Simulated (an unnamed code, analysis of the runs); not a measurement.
# linear Sc chain: one bond drawn out, part 2 of 3

Wanted: the passage from contact to tunnelling in a linear Sc chain.

unnamed code; DFT revPBE, plane waves, PAW; relaxation of a chain's period (the session's first sound run).

So far, conductance of the junction (G₀): step 4 (the open system, stretch of the bond -0.2 Å) 2.33; step 5 (stretch of the bond 0.3 Å) 2.20.

### 6. Conductance and thermopower from T(E)

This step: Landauer integrals over the computed T(E), interpolated linearly between its energies (analysis of the runs above).

Conductance and thermopower are moments of T(E) over the thermal window; sliding the window along E stands for a gate that leaves T(E) rigid.

Numbers from this step:

```yaml
conductance_at_300_k_interpolated_from_t_e: 2.225 G₀
thermopower_at_300_k: -9.972 μV/K
lorenz_number_over_l0: 1.030
spin_polarisation_of_the_transmission: 53.91 %
```

T(E) held rigid; rough near sharp steps of T(E). Conductance at 300 K against shift of the leads' level:

```
shift of the leads' level (eV)  conductance at 300 K (G₀)
                         -1.65                      0.988
                         -1.55                      0.985
                         -1.45                      0.979
                         -1.40                      0.975
                         -1.30                      0.966
                         -1.20                      0.960
                         -1.10                      0.961
                         -1.05                      0.964
                         -0.95                      0.997
                         -0.85                       1.28
                         -0.75                       1.56
                         -0.65                       1.76
                         -0.60                       1.82
                         -0.50                       1.81
                         -0.40                       1.90
                         -0.30                       2.02
                         -0.20                       2.08
                         -0.15                       2.10
                         -0.05                       2.12
                          0.05                       2.41
                          0.15                       2.60
                          0.20                       2.79
                          0.30                       2.92
                          0.40                       3.20
                          0.50                       3.87
                          0.60                       4.10
                          0.65                       4.11
                          0.75                       3.94
                          0.85                       3.91
                          0.95                       3.69
                          1.05                       3.42
                          1.10                       3.36
                          1.20                       3.17
                          1.30                       2.44
                          1.40                       1.59
                          1.45                       1.13
                          1.55                      0.812
                          1.65                      0.628
```

T(E) held rigid; rough near sharp steps of T(E). Thermopower at 300 K against shift of the leads' level:

```
shift of the leads' level (eV)  thermopower at 300 K (μV/K)
                         -1.65                       0.0555
                         -1.55                        0.299
                         -1.40                        0.655
                         -1.30                        0.631
                         -1.20                        0.216
                         -1.10                       -0.397
                         -0.95                        -8.31
                         -0.85                        -21.0
                         -0.75                        -10.3
                         -0.65                        -6.23
                         -0.50                        0.112
                         -0.40                        -5.63
                         -0.30                        -2.93
                         -0.15                       -0.812
                         -0.05                        -3.80
                          0.05                        -8.85
                          0.15                        -7.87
                          0.30                        -2.31
                          0.40                        -12.0
                          0.50                        -10.2
                          0.65                       -0.270
                          0.75                         3.70
                          0.85                         2.01
                          0.95                         5.27
                          1.10                         1.15
                          1.20                         11.6
                          1.30                         24.4
                          1.40                         44.0
                          1.55                         14.9
                          1.65                         17.2
```

The two levels move by half the bias each and T(E) is held rigid. Current from the zero-bias T(E) against bias:

```
bias (V)  current from the zero-bias T(E) (μA)
   0.000                                     0
   0.100                                  17.4
   0.200                                  35.1
   0.300                                  53.1
   0.400                                  71.6
   0.500                                  90.7
   0.600                                   110
   0.700                                   129
   0.800                                   148
   0.900                                   169
   1.000                                   190
   1.100                                   212
   1.200                                   235
   1.300                                   258
   1.400                                   281
   1.500                                   303
   1.600                                   324
   1.700                                   344
   1.800                                   364
   1.900                                   382
   2.000                                   400
```

By hand, Mott's formula: S = −(π²k²T/3e) d ln T/dE, and π²k²T/3e = 7.33 μV/K × eV at 300 K. The computed T is 4.20 at -0.075 eV and 5.07 at +0.065 eV (both spins added), so d ln T/dE ≈ 1.35 per eV and S ≈ -9.88 μV/K, against -9.97 from the integrals.

The thermopower is -9.97 μV/K. The Lorenz ratio is 1.03, where the Wiedemann-Franz law gives 1. Moving the level by up to 0.1 eV either way gives -10.0 to -0.80 μV/K.

### 7. Transmission between the leads, stretch of the bond 0.7 Å

This step: DFT revPBE, plane waves, PAW; transmission of a junction in a chain (unnamed code).

The bond is now opened by 0.7 Å, the other bonds kept.

The cell differs from the one that the last finished run ended in (c 36.089 → 36.489 Å).

Contents of input.yaml:

```yaml
crystal:
  lattice:
    - [7.5, 0.0, 0.0]
    - [0.0, 7.5, 0.0]
    - [0.0, 0.0, 36.4888926251]
  atoms:
    - { symbol: Sc, position: [0.5, 0.5, 0.0], spin: 1.06 }
    - { symbol: Sc, position: [0.5, 0.5, 0.081734673], spin: 1.06 }
    - { symbol: Sc, position: [0.5, 0.5, 0.163469347], spin: 1.06 }
    - { symbol: Sc, position: [0.5, 0.5, 0.24520402], spin: 1.06 }
    - { symbol: Sc, position: [0.5, 0.5, 0.326938693], spin: 1.06 }
    - { symbol: Sc, position: [0.5, 0.5, 0.408673367], spin: 1.06 }
    - { symbol: Sc, position: [0.5, 0.5, 0.50959196], spin: 1.06 }
    - { symbol: Sc, position: [0.5, 0.5, 0.591326633], spin: 1.06 }
    - { symbol: Sc, position: [0.5, 0.5, 0.673061307], spin: 1.06 }
    - { symbol: Sc, position: [0.5, 0.5, 0.75479598], spin: 1.06 }
    - { symbol: Sc, position: [0.5, 0.5, 0.836530653], spin: 1.06 }
    - { symbol: Sc, position: [0.5, 0.5, 0.918265327], spin: 1.06 }
magnetization:
  spin_polarized: true
kpoints:
  mp_grid: { grid: [1, 1, 4] }
scf:
  occupations: { method: fermi_dirac, width: 0.05 }
hamiltonian:
  xc: revpbe
output:
  transmission:
    e_range: [-2, 2]
    de: 0.035
    kmesh: [1, 1]
    reduced_basis: true
    leads: [[11, 0]]
  dos: { projected: true, e_range: [-4, 3] }
  write_potential: true
  write_density: true
  volumetric_format: npy
```

The run is started by

```console
dft run input.yaml --threads 4 --pin off --max-ram 8192MiB --backend cpu --events-out ev --progress --plain --runs-dir out
```

Wall time 47 s (4 threads of AMD EPYC 9R45, shared host); peak memory 4.2 GiB.

Transmission against energy, zero at the Fermi level:

```
energy (eV)  spin up  spin down
     -2.000    0.757          0
     -1.790    0.808      0.816
     -1.615    0.848      0.981
     -1.405    0.880      0.991
     -1.195    0.902      0.914
     -0.985    0.925      0.919
     -0.810     1.14      0.961
     -0.600     1.80      0.968
     -0.390     1.69      0.943
     -0.215     1.88      0.951
     -0.005     1.87      0.993
      0.205     3.19      0.992
      0.415     2.63       1.15
      0.590     2.49       2.02
      0.800     1.48       4.81
      0.835     1.40       4.93
      1.010     1.14       3.66
      1.185    0.793       3.53
      1.395        0       2.10
      1.605        0       1.13
      1.815    0.455      0.916
```

The conductance is 1.53 G₀, with 4 spin-up and 1 spin-down channels open in the lead. The conductance is 0.69 times that of the last run that gave one. The lead's Hamiltonian steps by 39.2 meV, which the program calls too much for a lead. The largest term of the program's error estimate is 10 %.

### 8. The open system, stretch of the bond 1.2 Å

The bond is now opened by 1.2 Å, the other bonds kept.

The cell differs from the one that the last finished run ended in (c 36.489 → 36.989 Å).

input.yaml, the sections that differ from step 7:

```yaml
crystal:
  lattice:
    - [7.5, 0.0, 0.0]
    - [0.0, 7.5, 0.0]
    - [0.0, 0.0, 36.9888926251]
  atoms:
    - { symbol: Sc, position: [0.5, 0.5, 0.0], spin: 1.06 }
    - { symbol: Sc, position: [0.5, 0.5, 0.080629819], spin: 1.06 }
    - { symbol: Sc, position: [0.5, 0.5, 0.161259638], spin: 1.06 }
    - { symbol: Sc, position: [0.5, 0.5, 0.241889457], spin: 1.06 }
    - { symbol: Sc, position: [0.5, 0.5, 0.322519276], spin: 1.06 }
    - { symbol: Sc, position: [0.5, 0.5, 0.403149095], spin: 1.06 }
    - { symbol: Sc, position: [0.5, 0.5, 0.516221086], spin: 1.06 }
    - { symbol: Sc, position: [0.5, 0.5, 0.596850905], spin: 1.06 }
    - { symbol: Sc, position: [0.5, 0.5, 0.677480724], spin: 1.06 }
    - { symbol: Sc, position: [0.5, 0.5, 0.758110543], spin: 1.06 }
    - { symbol: Sc, position: [0.5, 0.5, 0.838740362], spin: 1.06 }
    - { symbol: Sc, position: [0.5, 0.5, 0.919370181], spin: 1.06 }
# magnetization, kpoints, scf, hamiltonian, output: as in step 7
```

Elapsed: 51 s, on 4 threads; peak memory 4.3 GiB; 3.1 min of CPU time.

Transmission against energy, zero at the Fermi level:

```
energy (eV)  spin up  spin down
     -2.000    0.384          0
     -1.790    0.448      0.241
     -1.615    0.514      0.578
     -1.405    0.583      0.844
     -1.195    0.649      0.998
     -0.985    0.727      0.988
     -0.810    0.826      0.998
     -0.600     1.07      0.999
     -0.390     1.06      0.994
     -0.215     1.11      1.000
     -0.005     1.14      0.932
      0.065     1.56      0.890
      0.205     1.82      0.824
      0.415     1.45      0.871
      0.590     1.41       1.26
      0.800     1.13       3.34
      1.010    0.976       1.87
      1.115    0.616       3.04
      1.150    0.666       3.02
      1.185    0.634       2.71
      1.395        0       1.38
      1.605        0       1.04
      1.815    0.214      0.777
```

The conductance is 1.07 G₀, with 4 spin-up and 1 spin-down channels open in the lead. The conductance is 0.70 times that of the last run that gave one. The lead's Hamiltonian steps by 48.6 meV, which the program calls too much for a lead. The largest term of the program's error estimate is 10 %.

### 9. The open system, stretch of the bond 1.8 Å

The bond is now opened by 1.8 Å, the other bonds kept.

The cell differs from the one that the last finished run ended in (c 36.989 → 37.589 Å).

Contents of input.yaml:

```yaml
crystal:
  lattice:
    - [7.5, 0.0, 0.0]
    - [0.0, 7.5, 0.0]
    - [0.0, 0.0, 37.5888926251]
  atoms:
    - { symbol: Sc, position: [0.5, 0.5, 0.0], spin: 1.06 }
    - { symbol: Sc, position: [0.5, 0.5, 0.079342793], spin: 1.06 }
    - { symbol: Sc, position: [0.5, 0.5, 0.158685586], spin: 1.06 }
    - { symbol: Sc, position: [0.5, 0.5, 0.238028378], spin: 1.06 }
    - { symbol: Sc, position: [0.5, 0.5, 0.317371171], spin: 1.06 }
    - { symbol: Sc, position: [0.5, 0.5, 0.396713964], spin: 1.06 }
    - { symbol: Sc, position: [0.5, 0.5, 0.523943243], spin: 1.06 }
    - { symbol: Sc, position: [0.5, 0.5, 0.603286036], spin: 1.06 }
    - { symbol: Sc, position: [0.5, 0.5, 0.682628829], spin: 1.06 }
    - { symbol: Sc, position: [0.5, 0.5, 0.761971622], spin: 1.06 }
    - { symbol: Sc, position: [0.5, 0.5, 0.841314414], spin: 1.06 }
    - { symbol: Sc, position: [0.5, 0.5, 0.920657207], spin: 1.06 }
magnetization:
  spin_polarized: true
kpoints:
  mp_grid: { grid: [1, 1, 4] }
scf:
  occupations: { method: fermi_dirac, width: 0.05 }
hamiltonian:
  xc: revpbe
output:
  transmission:
    e_range: [-2, 2]
    de: 0.035
    kmesh: [1, 1]
    reduced_basis: true
    leads: [[11, 0]]
  dos: { projected: true, e_range: [-4, 3] }
  write_potential: true
  write_density: true
  volumetric_format: npy
  elf: true
```

Wall time 49 s (4 threads); peak memory 4.3 GiB; 2.9 min of CPU time.

Transmission against energy, zero at the Fermi level:

```
energy (eV)  spin up  spin down
     -2.000    0.124          0
     -1.790    0.153     0.0500
     -1.615    0.190      0.180
     -1.405    0.233      0.322
     -1.195    0.287      0.682
     -0.985    0.384      0.921
     -0.810    0.502      0.900
     -0.600    0.645      0.919
     -0.390    0.665      0.939
     -0.215    0.664      0.812
     -0.005    0.687      0.526
      0.205    0.918      0.424
      0.415    0.930      0.501
      0.590     1.00      0.927
      0.695     1.04       2.03
      0.765     1.04       2.10
      0.800     1.04       1.44
      1.010    0.992       1.21
      1.150    0.671       2.09
      1.185    0.658       1.57
      1.395        0       1.02
      1.605        0      0.973
      1.815   0.0867      0.644
```

The conductance is 0.614 G₀, with 4 spin-up and 1 spin-down channels open in the lead. The conductance is 0.58 times that of the last run that gave one. The lead's Hamiltonian steps by 61.4 meV, which the program calls too much for a lead. The largest term of the program's error estimate is 12 %.

### 10. Landauer integrals

This step: Landauer integrals over the computed T(E), interpolated linearly between its energies (analysis of the runs above).

This step gave:

* conductance at 300 K, interpolated from T(E): 0.6150 G₀
* thermopower at 300 K: 2.368 μV/K
* Lorenz number over L0: 1.032
* spin polarisation of the transmission: 13.84 %

T(E) held rigid; rough near sharp steps of T(E). Table of conductance at 300 K by shift of the leads' level:

```
shift of the leads' level (eV)  conductance at 300 K (G₀)
                          -1.6                      0.192
                          -1.4                      0.285
                          -1.2                      0.477
                          -1.0                      0.643
                          -0.8                      0.704
                          -0.6                      0.781
                          -0.4                      0.801
                          -0.2                      0.726
                           0.0                      0.615
                           0.2                      0.642
                           0.4                      0.711
                           0.6                      0.992
                           0.8                       1.29
                           1.0                       1.10
                           1.2                       1.04
                           1.4                      0.541
                           1.6                      0.438
```

T(E) held rigid; rough near sharp steps of T(E). Thermopower at 300 K against shift of the leads' level:

```
shift of the leads' level (eV)  thermopower at 300 K (μV/K)
                         -1.65                        -22.6
                         -1.55                        -15.3
                         -1.45                        -13.7
                         -1.40                        -15.7
                         -1.30                        -19.9
                         -1.20                        -17.6
                         -1.10                        -10.6
                         -1.05                        -7.43
                         -0.95                        -3.70
                         -0.85                        -2.96
                         -0.75                        -3.33
                         -0.65                        -4.23
                         -0.60                        -3.99
                         -0.50                       -0.587
                         -0.40                         1.36
                         -0.30                         3.53
                         -0.20                         6.07
                         -0.15                         6.79
                         -0.05                         5.49
                          0.05                       -0.862
                          0.15                        -2.63
                          0.20                        -2.63
                          0.30                        -2.56
                          0.40                        -11.2
                          0.50                        -12.3
                          0.60                        -13.9
                          0.65                        -20.7
                          0.75                      -0.0631
                          0.85                         9.91
                          0.95                         1.56
                          1.05                       -0.897
                          1.10                        -7.75
                          1.20                         23.9
                          1.30                         27.2
                          1.40                         11.7
                          1.45                         4.50
                          1.55                         9.79
                          1.65                         29.3
```

The two levels move by half the bias each and T(E) is held rigid. Table of current from the zero-bias T(E) by bias:

```
bias (V)  current from the zero-bias T(E) (μA)
   0.000                                     0
   0.100                                  4.79
   0.200                                  9.69
   0.300                                  14.7
   0.400                                  19.9
   0.500                                  25.3
   0.600                                  30.8
   0.700                                  36.4
   0.800                                  42.2
   0.900                                  48.2
   1.000                                  54.4
   1.100                                  61.0
   1.200                                  67.8
   1.300                                  74.8
   1.400                                  82.4
   1.500                                  90.4
   1.600                                  98.3
   1.700                                   106
   1.800                                   113
   1.900                                   120
   2.000                                   127
```

The thermopower is 2.37 μV/K. The Lorenz ratio is 1.03, where the Wiedemann-Franz law gives 1. Moving the level by up to 0.1 eV either way gives -1.3 to 6.7 μV/K.

[end of part 2 of 3]

[Logs are printed without paths, hosts, clocks, repeated set-up lines and the standing remarks that a program may print on its own settings, such as how far it seeks lower states.]

[Hosts, paths, dates, database ids (printed as entryN), source tags and the programs' standing remarks are cut or masked in the printed files.]
